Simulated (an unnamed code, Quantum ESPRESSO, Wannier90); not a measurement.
# zigzag Nb chain, bond 2.35 Å, width 1.2 Å: Wannier functions and conductance, part 2 of 5

Wanted: localised orbitals and the quantum conductance of this wire: zigzag Nb chain, bond 2.35 Å, width 1.2 Å.

Quantum ESPRESSO 7.5 and Wannier90 3.1.0; plane-wave DFT, LDA, GBRV ultrasoft pseudopotentials; cross-check by the unnamed code with PAW datasets.

So far. Step 2 (SCF with pw.x): The run needed 12 iterations to bring the estimated error under 1e-07 Ry; the largest force on any atom, held or free, is 0.07 eV/Å.

## 4. Neighbour list from wannier90 -pp

Level of this step: maximally localised Wannier functions and ballistic conductance; plane-wave DFT, LDA, GBRV ultrasoft pseudopotentials (Wannier90).

The .win file sets projections and windows: states in the frozen window are kept exactly, the outer window gives room to disentangle.

The input, wan.win:

```
num_wann = 18
num_bands = 37
num_iter = 200
num_print_cycles = 20
conv_tol = 1e-8
conv_window = 5
guiding_centres = true
dis_num_iter = 1500
dis_conv_tol = 1e-8
dis_win_min = -11.8663
dis_win_max = 8.1337
dis_froz_max = 0.6337
search_shells = 120
fermi_energy = -0.8663

transport = true
transport_mode = bulk
one_dim_axis = z
dist_cutoff = 16.06
dist_cutoff_mode = one_dim
tran_win_min = -4.0
tran_win_max = 2.0
tran_energy_step = 0.02

bands_plot = true
bands_num_points = 96
begin kpoint_path
G 0.0 0.0 0.0 Z 0.0 0.0 0.5
end kpoint_path

begin projections
Nb:s;p;d
end projections

begin unit_cell_cart
ang
  9.0000000000 0.0000000000 0.0000000000
  0.0000000000 8.0000000000 0.0000000000
  0.0000000000 0.0000000000 4.0410394702
end unit_cell_cart

begin atoms_frac
  Nb -0.0666666667 0.0000000000 0.0000000000
  Nb 0.0666666667 0.0000000000 0.5000000000
end atoms_frac

mp_grid = 1 1 8
begin kpoints
  0.0 0.0 0.0000000000
  0.0 0.0 0.1250000000
  0.0 0.0 0.2500000000
  0.0 0.0 0.3750000000
  0.0 0.0 0.5000000000
  0.0 0.0 0.6250000000
  0.0 0.0 0.7500000000
  0.0 0.0 0.8750000000
end kpoints
```

Command:

```
OMP_NUM_THREADS=1 wannier90.x -pp wan > wan.pp.log
```

Log:

```text
+---------------------------------------------------+
             |                                                   |
             |                   WANNIER90                       |
             |                                                   |
             +---------------------------------------------------+
             |                                                   |
             |        Welcome to the Maximally-Localized         |
             |        Generalized Wannier Functions code         |
             |                             |
             |                                                   |
             |                                                   |
             |  Wannier90 Developer Group:                       |
             |    Giovanni Pizzi    (EPFL)                       |
             |    Valerio Vitale    (Cambridge)                  |
             |    David Vanderbilt  (Rutgers University)         |
             |    Nicola Marzari    (EPFL)                       |
             |    Ivo Souza         (Universidad del Pais Vasco) |
             |    Arash A. Mostofi  (Imperial College London)    |
             |    Jonathan R. Yates (University of Oxford)       |
             |                                                   |
             |  For the full list of Wannier90 3.x authors,      |
             |  please check the code documentation and the      |
             |  README on the GitHub page of the code            |
             |                                                   |
             |                                                   |
             |  Please cite                                      |
             |                                                   |
             |  [ref] "Wannier90 as a community code:            |
             |        new features and applications",            |
             |        G. Pizzi et al., J. Phys. Cond. Matt. 32,  |
             |        165902 (2020).                             |
             |            |
             |                                                   |
             |  in any publications arising from the use of      |
             |  this code. For the method please cite            |
             |                                                   |
             |  [ref] "Maximally Localized Generalised Wannier   |
             |         Functions for Composite Energy Bands"     |
             |         N. Marzari and D. Vanderbilt              |
             |         Phys. Rev. B 56 12847 (1997)              |
             |                                                   |
             |  [ref] "Maximally Localized Wannier Functions     |
             |         for Entangled Energy Bands"               |
             |         I. Souza, N. Marzari and D. Vanderbilt    |
             |         Phys. Rev. B 65 035109 (2001)             |
             |                                                   |
             |                                                   |
             | Copyright (c) 1996-2020                           |
             |        The Wannier90 Developer Group and          |
             |        individual contributors                    |
             |                                                   |
             |      Release: 3.1.0        5th March    2020      |
             |                                                   |
             | This program is free software; you can            |
             | redistribute it and/or modify it under the terms  |
             | of the GNU General Public License as published by |
             | the Free Software Foundation; either version 2 of |
             | the License, or (at your option) any later version|
             |                                                   |
             | This program is distributed in the hope that it   |
             | will be useful, but WITHOUT ANY WARRANTY; without |
             | even the implied warranty of MERCHANTABILITY or   |
             | FITNESS FOR A PARTICULAR PURPOSE. See the GNU     |
             | General Public License for more details.          |
             |                                                   |
             | You should have received a copy of the GNU General|
             | Public License along with this program; if not,   |
             | write to the Free Software Foundation, Inc.,      |
             | 675 Mass Ave, Cambridge, MA 02139, USA.           |
             |                                                   |
             +---------------------------------------------------+
[date or host left out]
             +---------------------------------------------------+

 ******************************************************************************
 * -> Using CODATA 2006 constant values                                       *
 *    (                      *
 * -> Using Bohr value from CODATA                                            *
 ******************************************************************************

 Running in serial (with parallel executable)

                                    ------
                                    SYSTEM
                                    ------

                              Lattice Vectors (Ang)
                    a_1     9.000000   0.000000   0.000000
                    a_2     0.000000   8.000000   0.000000
                    a_3     0.000000   0.000000   4.041039

                   Unit Cell Volume:     290.95484  (Ang^3)

                        Reciprocal-Space Vectors (Ang^-1)
                    b_1     0.698132   0.000000   0.000000
                    b_2     0.000000   0.785398   0.000000
                    b_3     0.000000   0.000000   1.554844

 *----------------------------------------------------------------------------*
 |   Site       Fractional Coordinate          Cartesian Coordinate (Ang)     |
 +----------------------------------------------------------------------------+
 | Nb   1  -0.06667   0.00000   0.00000   |   -0.60000   0.00000   0.00000    |
 | Nb   2   0.06667   0.00000   0.50000   |    0.60000   0.00000   2.02052    |
 *----------------------------------------------------------------------------*
                                ------------
                                K-POINT GRID
                                ------------

             Grid size =  1 x  1 x  8      Total points =    8

 *---------------------------------- MAIN ------------------------------------*
 |  Number of Wannier Functions               :                18             |
[...]
|  Use phases for initial projections        :                 F             |
 |  Iterations before starting guiding centres:                 0             |
 |  Iterations between using guiding centres  :                 1             |
 *----------------------------------------------------------------------------*
 *------------------------------- DISENTANGLE --------------------------------*
 |  Using band disentanglement                :                 T             |
 |  Total number of iterations                :              1500             |
 |  Mixing ratio                              :             0.500             |
 |  Convergence tolerence                     :         1.000E-08             |
 |  Convergence window                        :                 3             |
 *----------------------------------------------------------------------------*
 *-------------------------------- PLOTTING ----------------------------------*
 |  Plotting interpolated bandstructure       :                 T             |
 |   Number of K-path sections                :                 1             |
 |   Divisions along first K-path section     :                96             |
 |   Output format                            :           gnuplot             |
 |   Output mode                              :               s-k             |
 *----------------------------------------------------------------------------*
 |   K-space path sections:                                                   |
 |    From: G       0.000  0.000  0.000     To: Z       0.000  0.000  0.500   |
 *----------------------------------------------------------------------------*
 *------------------------------- TRANSPORT ----------------------------------*
 |  Transport mode                            :              bulk             |
 |   Hamiltonian from external files          :                 F             |
 |   System extended in                       :                 z             |
 |   Centre of the unit cell to which WF are translated (fract. coords):      |
 |                                       0.000000,    0.000000,    0.000000   |
 |  Fermi energy (eV)                         :            -0.866             |
 *----------------------------------------------------------------------------*

 *---------------------------------- K-MESH ----------------------------------*
 +----------------------------------------------------------------------------+
 |                    Distance to Nearest-Neighbour Shells                    |
 |                    ------------------------------------                    |
 |          Shell             Distance (Ang^-1)          Multiplicity         |
 |          -----             -----------------          ------------         |
 |             1                   0.194355                      2            |
 |             2                   0.388711                      2            |
 |             3                   0.583066                      2            |
 |             4                   0.698132                      2            |
 |             5                   0.724681                      4            |
 |             6                   0.777422                      2            |
 |             7                   0.785398                      2            |
 |             8                   0.799052                      4            |
 |             9                   0.809089                      4            |
 |            10                   0.876326                      4            |
 |            11                   0.909590                      4            |
 |            12                   0.971777                      2            |
 |            13                   0.978170                      4            |
 |            14                   1.044879                      4            |
 |            15                   1.050827                      4            |
 |            16                   1.068650                      8            |
[...]
|           113                   2.438789                      8            |
 |           114                   2.452445                      8            |
 |           115                   2.457446                      4            |
 |           116                   2.460958                      4            |
 |           117                   2.465120                      8            |
 |           118                   2.481136                      4            |
 |           119                   2.487999                      8            |
 |           120                   2.497483                      4            |
 +----------------------------------------------------------------------------+
 | The b-vectors are chosen automatically                                     |
 | SVD found small singular value, Rejecting this shell and trying the next   |
 | The following shells are used:   1,  4,  7                                 |
 +----------------------------------------------------------------------------+
 |                        Shell   # Nearest-Neighbours                        |
 |                        -----   --------------------                        |
 |                          1               2                                 |
 |                          4               2                                 |
 |                          7               2                                 |
 +----------------------------------------------------------------------------+
 | Completeness relation is fully satisfied [Eq. (B1), PRB 56, 12847 (1997)]  |
 +----------------------------------------------------------------------------+
 |                  b_k Vectors (Ang^-1) and Weights (Ang^2)                  |
 |                  ----------------------------------------                  |
 |            No.         b_k(x)      b_k(y)      b_k(z)        w_b           |
 |            ---        --------------------------------     --------        |
 |             1         0.000000    0.000000    0.194355    13.236599        |
 |             2         0.000000    0.000000   -0.194355    13.236599        |
 |             3         0.698132    0.000000    0.000000     1.025877        |
 |             4        -0.698132    0.000000    0.000000     1.025877        |
 |             5         0.000000    0.785398    0.000000     0.810569        |
 |             6         0.000000   -0.785398    0.000000     0.810569        |
 +----------------------------------------------------------------------------+
 |                           b_k Directions (Ang^-1)                          |
 |                           -----------------------                          |
 |            No.           x           y           z                         |
 |            ---        --------------------------------                     |
 |             1         0.000000    0.000000    0.194355                     |
 |             2         0.698132    0.000000    0.000000                     |
 |             3         0.000000    0.785398    0.000000                     |
 +----------------------------------------------------------------------------+

 *============================================================================*

 Starting a new Wannier90 calculation ...

 Exiting... wan.nnkp written.
```

## 5. Overlaps and projections

pw2wannier90.x computes the overlaps between neighbouring k-points and the projections.

The input, wan.p2w.in:

```
&inputpp
  prefix = 'nscf'
  outdir = './out'
  seedname = 'wan'
  write_mmn = .true.
  write_amn = .true.
  write_unk = .false.
/
```

Command:

```
OMP_NUM_THREADS=1 mpirun -n 2 pw2wannier90.x -in wan.p2w.in > wan.p2w.out
```

Log:

```text
[banner, memory and clock lines left out]
Program PW2WANNIER v.7.5 starts

          URL

     Reading nscf_save data

     ./out/nscf.save/

     IMPORTANT: XC functional enforced from input :
     Exchange-correlation= PZ
                           (   1   1   0   0   0   0   0)
     Any further DFT definition will be discarded
     Please, verify this is what you really want

     Check: negative core charge=   -0.000002

     negative rho (up, down):  3.098E-03 0.000E+00
     Reading collected, re-writing distributed wavefunctions

      Spin CASE ( default = unpolarized )

  Wannier mode is: standalone

  -----------------
  *** Reading nnkp
  -----------------

  Checking info from wannier.nnkp file

  - Real lattice is ok
  - Reciprocal lattice is ok
  - K-points are ok
  - Number of wannier functions is ok ( 18)
  - All guiding functions are given

  Projections:
   -0.066670    0.000000    0.000000  0  1  1    1.000000
   -0.066670    0.000000    0.000000  1  1  1    1.000000
   -0.066670    0.000000    0.000000  1  2  1    1.000000
   -0.066670    0.000000    0.000000  1  3  1    1.000000
   -0.066670    0.000000    0.000000  2  1  1    1.000000
   -0.066670    0.000000    0.000000  2  2  1    1.000000
   -0.066670    0.000000    0.000000  2  3  1    1.000000
   -0.066670    0.000000    0.000000  2  4  1    1.000000
   -0.066670    0.000000    0.000000  2  5  1    1.000000
    0.066670    0.000000    0.224502  0  1  1    1.000000
    0.066670    0.000000    0.224502  1  1  1    1.000000
    0.066670    0.000000    0.224502  1  2  1    1.000000
    0.066670    0.000000    0.224502  1  3  1    1.000000
    0.066670    0.000000    0.224502  2  1  1    1.000000
    0.066670    0.000000    0.224502  2  2  1    1.000000
    0.066670    0.000000    0.224502  2  3  1    1.000000
    0.066670    0.000000    0.224502  2  4  1    1.000000
    0.066670    0.000000    0.224502  2  5  1    1.000000

  Reading data about k-point neighbours

  All neighbours are found

  Opening pp-files

  *** Compute  A projections

  Number of local k points =        8
       1       2       3       4       5       6       7       8
  AMN calculated

  ---------------
  *** Compute  M
  ---------------

  Number of local k points =        8
       1       2       3       4       5       6       7       8
  MMN calculated

  *** Orbital terms are not computed

  *** SHC terms are not computed

  ----------------
  *** Write bands
  ----------------

  *** Plot info is not printed

  *** Parity info is not printed

  ------------
  *** Stop pp
  ------------

     Internal routines:
```

(Continued in part 3 of 5.)

[Logs are printed without paths, hosts, clocks, repeated set-up lines and the standing remarks that a program may print on its own settings, such as how far it seeks lower states.]

[Hosts, paths, dates, database ids (printed as entryN), source tags and the programs' standing remarks are cut or masked in the printed files.]

[Maps of the electrostatic potential energy from the unnamed code leave out the sawtooth potential of an applied field or a dipole correction, so their vacuum need not be flat; planar profiles and work functions include it.]
